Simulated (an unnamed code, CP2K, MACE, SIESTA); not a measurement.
## Wurtzite SiC, size series (300 atoms) in other programs, against a plane-wave reference

Wanted: errors of other methods on wurtzite SiC, size series (300 atoms). A plane-wave run serves as the reference.

Program: the unnamed code. Level of theory: Kohn-Sham DFT, PBE, PAW, plane waves. Results are calculated unless marked as measured.

## Step 1: Set-up

The cell holds 300 atoms: 150 Si and 150 C. Its edges and angles: a = 15.380 Å, b = 15.380 Å, c = 15.144 Å, α = 90.0°, β = 90.0°, γ = 120.0°. It derives from SiC (wurtzite), repeated 5×5×3. Wurtzite SiC (a = 3.076 Å, c = 5.048 Å), 5 x 5 x 3 conventional cells; every coordinate displaced by a Gaussian of 0.08 Å. Then every atom was moved at random, 0.03 Å r.m.s. a Cartesian component.

## Step 2: Plane-wave reference

The PAW files are the set soft_2.

input.yaml

```yaml
crystal:
  lattice:
    - [15.38, 0.0, 0.0]
    - [-7.69, 13.31947, 0.0]
    - [0.0, 0.0, 15.144]
  atoms:
    - { symbol: Si, position: [0.00545, 0.00102, 0.00282] }
    - { symbol: C, position: [0.06676, 0.14314, 0.04159] }
    - { symbol: Si, position: [0.0688, 0.14029, 0.17156] }
    - { symbol: C, position: [0.00353, 0.00202, 0.20344] }
    [... 290 atom lines left out ...]
    - { symbol: Si, position: [0.87068, 0.93026, 0.50298] }
    - { symbol: C, position: [0.7902, 0.78616, 0.54753] }
    - { symbol: Si, position: [0.79672, 0.79125, 0.66769] }
    - { symbol: C, position: [0.86836, 0.93237, 0.71568] }
    - { symbol: Si, position: [0.86151, 0.92789, 0.83525] }
    - { symbol: C, position: [0.79396, 0.7985, 0.87974] }
kpoints:
  mp_grid: { grid: [1, 1, 1] }
hamiltonian:
  xc: pbe
scf:
  occupations: { method: fermi_dirac, width: 0.05 }
output:
  forces: true
  eigenvalues: true
```

On the command line:

```console
dft run input.yaml --threads 8 --pin off --max-ram 31232MiB --backend cpu --events-out ev --progress --plain --runs-dir out
```

The log of the run:

```text
[...]
Pseudopotentials: kind: paw
Pseudopotential: Si, paw, valence charge 4, recommended cutoff 420 eV (normal), Si.paw
Pseudopotential: C, paw, valence charge 4, recommended cutoff 420 eV (normal), C.paw
[...]
Crystal: 300 atoms, lattice volume = 3102.301 Å³
Basis set: ecut = 420 eV, 60603 PW (Γ), exchange–correlation on 216×216×216 points (8 copies of the dense FFT grid, shifted against one another)
Bands: 900, of which v1, the nominal top of the filled ones, is band 600 counted from 1 (599 counted from 0)
Symmetry: 1 space group operations
Space group: P1 (ITA 1), of the structure as read, at distance tolerance 1.5e-4 Å
k-points: 1
[...]
Initial density: superposition of atomic densities (neutral atoms: chi_scale 0, normalization atom), corrected by the library's trained network
Initial wavefunctions: pseudopotential atomic-orbital guess
[...]
SCF iter   1: F=—  HF=-132984.674065 eV  |F-HF|=—  |Δ(HF+E_count)|=         —  Δρ=3.06e-3  dr2=4.65e-1  ethr=1.77e-3  ⟨swp⟩=6.0  Hψ=4176  notcnv=0  defer=134
preconditioner: auto → Resta (q_TF=auto, 2.329 Å⁻¹)  ε∞=4.9  [insulator: Δε(μ)=1.809 eV  Ē_g=11.683 eV  σ=0.050 eV  W_gap=1.00  n_scr=658 (ndim 8)  ℏωp=23.1 eV  f_vac=0.000  D(μ)=0.00/eV (n_scr^D=0)  ε∞_Penn≈4.9]
SCF iter   2: F=—  HF=-132984.637033 eV  |F-HF|=—  |Δ(HF+E_count)|=   3.70e-2  Δρ=1.62e-3  dr2=1.45e-1  ethr=3.87e-5  ⟨swp⟩=3.0  Hψ=1513  notcnv=0  defer=235
SCF iter   3: F=—  HF=-132984.624936 eV  |F-HF|=—  |Δ(HF+E_count)|=   1.21e-2  Δρ=2.91e-4  dr2=4.63e-3  ethr=1.21e-5  ⟨swp⟩=2.0  Hψ=939  notcnv=0  defer=30
automatic band count: iteration 3 solves 695 bands in place of 900: the levels show a gap, and the empty bands left out lie too high to hold charge; the band table lists the bands solved (type scf.n_extra_bands for more)
SCF iter   4: F=—  HF=-132984.624564 eV  |F-HF|=—  |Δ(HF+E_count)|=   3.72e-4  Δρ=8.39e-5  dr2=3.62e-4  ethr=3.86e-7  ⟨swp⟩=2.0  Hψ=1186  notcnv=0  defer=30
SCF iter   5: F=—  HF=-132984.624578 eV  |F-HF|=—  |Δ(HF+E_count)|=   1.38e-5  Δρ=2.07e-5  dr2=2.00e-5  ethr=3.02e-8  ⟨swp⟩=2.0  Hψ=1187  notcnv=0  defer=30
SCF iter   6: F=—  HF=-132984.626230 eV  |F-HF|=—  |Δ(HF+E_count)|=   1.65e-3  Δρ=6.49e-6  dr2=1.15e-6  ethr=1.66e-9  ⟨swp⟩=2.0  Hψ=1295  notcnv=0  defer=74
SCF iter   7: F=-132984.626230 eV  HF=-132984.626230 eV  |F-HF|=6.08e-9  |Δ(HF+E_count)|=   1.38e-7  Δρ=1.00e-6  dr2=3.64e-8  ethr=8.33e-12  ⟨swp⟩=11.0  Hψ=3021  notcnv=0
SCF 1 converged in 7 iterations: F = -132984.626230 eV  dr2 = 3.64e-8
[...]
SCF converged after 7 iterations
Free energy (F): -132984.626230 eV
Harris-Foulkes:  -132984.626230 eV  (|F-HF|=6.08e-9)
Internal energy: -132984.626230 eV  (E = F + TS)
E sigma→0 (E₀):  -132984.626230 eV
Entropy (-TS):   -0.000000 eV (-0.000 meV/atom)
Fermi energy:    10.928764 eV
--- Per-component energies (eV) ---
[...]
Σ components = -132984.626230   (vs F -132984.626230, Δ=0.00e0)
--- Forces (eV/Å), atoms counted from 1 ---
  atom   1  Si    -0.47192442     0.00241113     0.19569073
  atom   2  C      1.88968808    -1.29570651     0.94826649
  atom   3  Si    -1.23761677    -1.48481958    -1.82968021
  atom   4  C     -1.40698337     0.80992807     1.03534210
[...]
atom 300  C      2.04726751     1.89313253    -1.66265403
  max |Σ_I F_I| component: 4.47e-5 eV/Å
--- Band table (eV) ---
  k-point 0: bands = ["-6.2173", "-5.8893", "-5.7240", "-5.6830", [... 679 levels ...], "14.2442", "14.2724", "14.3046", "14.3100", "14.3463", "14.3606", "14.3729", "14.4063", "14.4157", "14.4344", "14.4457", "14.4714"]
```

It took 61 s on 8 threads of Arm Neoverse V1, shared host; peak memory 6.2 GiB; 7.6 min of CPU time.

Numbers from this run:

| Quantity | Value |
| --- | --- |
| free energy | -132984.6262 eV |
| free energy per atom | -443.2821 eV/atom |
| SCF cycles | 7 |
| r.m.s. force component | 2.894 eV/Å |
| longest force | 24.99 eV/Å |
| Fermi energy | 10.93 eV |
| gap (highest filled to lowest empty level) | 1.738 eV |

Neighbours are counted within 2.28 Å (C-Si), cutoffs set anew for this text.

Length of the force by element and coordination:

| element | coordination | atoms | mean length of the force (eV/Å) | spread | least | most |
| --- | --- | --- | --- | --- | --- | --- |
| C | all | 150 | 4.04 | 2.82 | 0.508 | 22.3 |
| C | 3 | 1 | 7.45 | 0 | 7.45 | 7.45 |
| C | 4 | 149 | 4.02 | 2.81 | 0.508 | 22.3 |
| Si | all | 150 | 4.20 | 2.89 | 0.372 | 25.0 |
| Si | 3 | 1 | 3.34 | 0 | 3.34 | 3.34 |
| Si | 4 | 149 | 4.21 | 2.90 | 0.372 | 25.0 |

The levels nearest the highest filled one (over half full), pooled over k-points and spins:

| level less the highest filled one (eV) | occupation |
| --- | --- |
| -0.394 | 2 |
| -0.356 | 2 |
| -0.247 | 2 |
| -0.19 | 2 |
| -0.158 | 2 |
| 0 | 2 |
| 1.74 | 0 |
| 1.86 | 0 |
| 1.91 | 0 |
| 1.94 | 0 |
| 2.01 | 0 |
| 2.07 | 0 |

## Step 3: Local order

Density 3.22 g/cm³, 10.34 Å³ an atom.

Pair distribution functions g(r), in bins of 0.1 Å:

| r (Å) | total | C-C | C-Si | Si-Si |
| --- | --- | --- | --- | --- |
| 1.35 | 0.00 | 0.00 | 0.00 | 0.00 |
| 1.45 | 0.05 | 0.00 | 0.10 | 0.00 |
| 1.55 | 0.07 | 0.00 | 0.13 | 0.00 |
| 1.65 | 0.59 | 0.00 | 1.19 | 0.00 |
| 1.75 | 1.58 | 0.00 | 3.16 | 0.00 |
| 1.85 | 3.05 | 0.00 | 6.10 | 0.00 |
| 1.95 | 2.43 | 0.00 | 4.86 | 0.00 |
| 2.05 | 1.20 | 0.00 | 2.39 | 0.00 |
| 2.15 | 0.28 | 0.00 | 0.55 | 0.00 |
| 2.25 | 0.03 | 0.00 | 0.07 | 0.00 |
| 2.35 | 0.01 | 0.00 | 0.02 | 0.00 |
| 2.45 | 0.00 | 0.00 | 0.00 | 0.00 |
| 2.55 | 0.00 | 0.00 | 0.00 | 0.00 |
| 2.65 | 0.01 | 0.03 | 0.00 | 0.00 |
| 2.75 | 0.14 | 0.15 | 0.01 | 0.38 |
| 2.85 | 0.64 | 1.42 | 0.03 | 1.10 |
| 2.95 | 2.06 | 4.07 | 0.09 | 3.97 |
| 3.05 | 3.50 | 6.51 | 0.42 | 6.62 |
| 3.15 | 3.09 | 5.44 | 0.59 | 5.74 |
| 3.25 | 1.40 | 2.40 | 0.42 | 2.36 |
| 3.35 | 0.61 | 0.69 | 0.57 | 0.59 |
| 3.45 | 0.93 | 0.13 | 1.76 | 0.07 |
| 3.55 | 1.66 | 0.00 | 3.32 | 0.02 |
| 3.65 | 1.70 | 0.00 | 3.40 | 0.00 |
| 3.75 | 0.86 | 0.00 | 1.71 | 0.00 |
| 3.85 | 0.30 | 0.00 | 0.59 | 0.00 |
| 3.95 | 0.07 | 0.06 | 0.11 | 0.01 |
| 4.05 | 0.06 | 0.05 | 0.03 | 0.11 |
| 4.15 | 0.28 | 0.44 | 0.13 | 0.40 |
| 4.25 | 0.99 | 1.24 | 0.78 | 1.16 |
| 4.35 | 1.59 | 1.45 | 1.61 | 1.70 |
| 4.45 | 1.47 | 1.36 | 1.65 | 1.21 |
| 4.55 | 0.98 | 0.49 | 1.46 | 0.52 |
| 4.65 | 0.90 | 0.12 | 1.69 | 0.10 |
| 4.75 | 1.06 | 0.01 | 2.10 | 0.01 |
| 4.85 | 0.85 | 0.14 | 1.56 | 0.14 |
| 4.95 | 0.46 | 0.39 | 0.54 | 0.38 |
| 5.05 | 0.39 | 0.68 | 0.10 | 0.68 |
| 5.15 | 0.75 | 1.51 | 0.01 | 1.48 |
| 5.25 | 1.44 | 2.86 | 0.01 | 2.89 |
| 5.35 | 1.64 | 3.28 | 0.07 | 3.14 |
| 5.45 | 1.25 | 2.03 | 0.38 | 2.23 |
| 5.55 | 0.87 | 0.68 | 1.03 | 0.74 |
| 5.65 | 0.90 | 0.34 | 1.52 | 0.23 |

Bonds by pair of elements; cutoffs follow the first minimum of g(r), held within bounds set by covalent radii, and pairs that aren't listed don't count as bonded (cutoffs were set anew for this text, so counts can differ from the run's own analysis):

| pair A-B | cutoff (Å) | bonds | mean length (Å) | spread (Å) | shortest (Å) | B about A | A about B |
| --- | --- | --- | --- | --- | --- | --- | --- |
| C-Si | 2.28 | 599 | 1.89 | 0.121 | 1.42 | 3.99 | 3.99 |

How many atoms have how many bonded neighbours:

| element | mean | 3 | 4 |
| --- | --- | --- | --- |
| C | 3.99 | 1 | 149 |
| Si | 3.99 | 1 | 149 |

Rings of the network by King's shortest-path rule, up to 12 atoms, one path for each pair of neighbours; H, halogens, alkali and alkaline-earth atoms are left out, and the last column divides by all other atoms, bonded or not:

| ring size (atoms) | rings | per network atom |
| --- | --- | --- |
| 6 | 573 | 1.91 |
| 8 | 2 | 0.007 |

## Step 4: What was run beside it

The programs:
- CP2K 2026.2: Gaussian basis with GTH pseudopotentials and a plane-wave density; labels give functional, basis (MOLOPT sets; SR short-range, UZH the newer set with its own potentials), grid cutoff/relative cutoff and solver (OT: orbital transformation; TRS4, TC2, SIGN: linear-scaling purification with its sparsity filter), or its built-in tight binding.
- MACE: machine-learned potential, published weights.
- SIESTA 5.4.2: numerical atomic orbitals, whose automatically made sets are far from complete, with PseudoDojo norm-conserving potentials that we converted to its format (checked against plane waves on the same files for H, C, O, Si, Ge and Ca alone); labels give functional, basis size, energy shift and mesh cutoff.

All use the same cell and atoms; the electronic-structure runs use the same k-mesh, and an electronic temperature of 580 K (0.05 eV) where levels are smeared.

Differences are against the plane-wave reference, forces as r.m.s. over components; share is that over the reference's r.m.s. force, slope the least-squares factor from reference forces to these. Total energies of different programs have different zeros and aren't compared.

| run | Δ force, r.m.s. (meV/Å) | share (%) | slope | Δ gap (eV) | cores | CPU time | memory (GiB) |
| --- | --- | --- | --- | --- | --- | --- | --- |
| reference | - | - | - | - | 8 | 7.6 min | 6.2 |
| CP2K PBE, DZVP-MOLOPT-SR, 337/40 Ry, OT DIIS | 41.8 | 1.44 | 0.997 | 0.0386 | 4 | - | - |
| CP2K PBE, SZV-MOLOPT-SR, 337/40 Ry, OT DIIS (coarse) | 821 | 28.4 | 1.244 | 1.71 | 4 | - | - |
| MACE MP-0b2 small potential | 314 | 10.9 | 1.027 | - | 4 | - | - |
| SIESTA PBE, DZP, shift 0.01 Ry, mesh 250 Ry | 166 | 5.74 | 1.052 | -0.0192 | 4 | - | - |
| SIESTA PBE, SZ, shift 0.02 Ry, mesh 250 Ry (coarse) | 1020 | 35.2 | 1.319 | 1.16 | 4 | - | - |

Rows marked coarse were listed beforehand as settings not expected to be converged; some can still land near the reference.

CPU time is summed over cores on a shared host, where runs went side by side, so it is rough.

Runs without a result: CP2K PBE, SZV-MOLOPT-SR, 337/40 Ry, SIGN filter 1e-06, SCF 1e-06 (cut off at its time limit); SIESTA PBE, SZ, shift 0.02 Ry, mesh 250 Ry, order-N, radius 4.5 Å, eta -2.31 eV (cut off at its time limit).

Mean charges by element (e), by run and scheme:

| run | scheme | Si | C |
| --- | --- | --- | --- |
| CP2K PBE, DZVP-MOLOPT-SR, 337/40 Ry, OT DIIS | Mulliken | +0.41 | -0.41 |
| CP2K PBE, DZVP-MOLOPT-SR, 337/40 Ry, OT DIIS | Hirshfeld | +0.30 | -0.30 |
| SIESTA PBE, DZP, shift 0.01 Ry, mesh 250 Ry | Hirshfeld | +0.26 | -0.26 |

## Step 5: What came out

```
reference r.m.s. force component                       : 2.89 eV/Å
nearest in forces                                      : CP2K PBE, DZVP-MOLOPT-SR, 337/40 Ry, OT DIIS, 1.4 %
farthest in forces                                     : SIESTA PBE, SZ, shift 0.02 Ry, mesh 250 Ry (coarse), 35 %
```

What this shows: The PBE runs in local orbitals, coarse settings apart, differ by 1.4 % (CP2K PBE, DZVP-MOLOPT-SR, 337/40 Ry, OT DIIS) to 5.7 % (SIESTA PBE, DZP, shift 0.01 Ry, mesh 250 Ry); basis, grid and potentials can all enter. Machine-learned potentials differ by 11 % (MACE MP-0b2 small potential); they were trained on other programs' data. Runs with settings chosen to be coarse differ by 28 % (CP2K PBE, SZV-MOLOPT-SR, 337/40 Ry, OT DIIS) to 35 % (SIESTA PBE, SZ, shift 0.02 Ry, mesh 250 Ry), their programs' other errors included. SIESTA PBE, SZ, shift 0.02 Ry, mesh 250 Ry stiffens the forces by a factor of 1.32 while following their directions (correlation 0.994); the slopes of the 2 SIESTA runs lie between 1.05 and 1.32. At the same functional, gaps differ from the reference's 1.74 eV by between -0.02 and +1.71 eV. A likely cause of the wide gaps: compact atomic orbitals describe empty levels worse than filled ones. These are spacings on the run's k-points, which needn't hold the band edges. Charges hang on scheme and program or settings: among these rows the mean for Si runs from +0.26 to +0.41 e. In the reference: filled and empty levels are parted by 1.74 eV at Γ alone; the mesh holds the band edges only if they fold onto it, so the gap at this level can be narrower or closed, while semilocal functionals tend to narrow gaps against experiment. In the reference: for some of the pairs, g(r) has its first main peak near 3.07 Å (C-C), 1.88 Å (C-Si) and 3.07 Å (Si-Si). Machine-learned potentials mimic data converged in k, so the reference's own k-point error enters their differences. The electronic-structure runs sample only Γ, in a cell whose shortest periodic width is 13 Å.

[Also dropped from logs without a mark: logging warnings of Python, and SIESTA's first energy breakdown and zero terms.]

[Logs are printed without paths, hosts, clocks, repeated set-up lines and the standing remarks that a program may print on its own settings, such as how far it seeks lower states.]

[Hosts, paths, dates, database ids (printed as entryN), source tags and the programs' standing remarks are cut or masked in the printed files.]
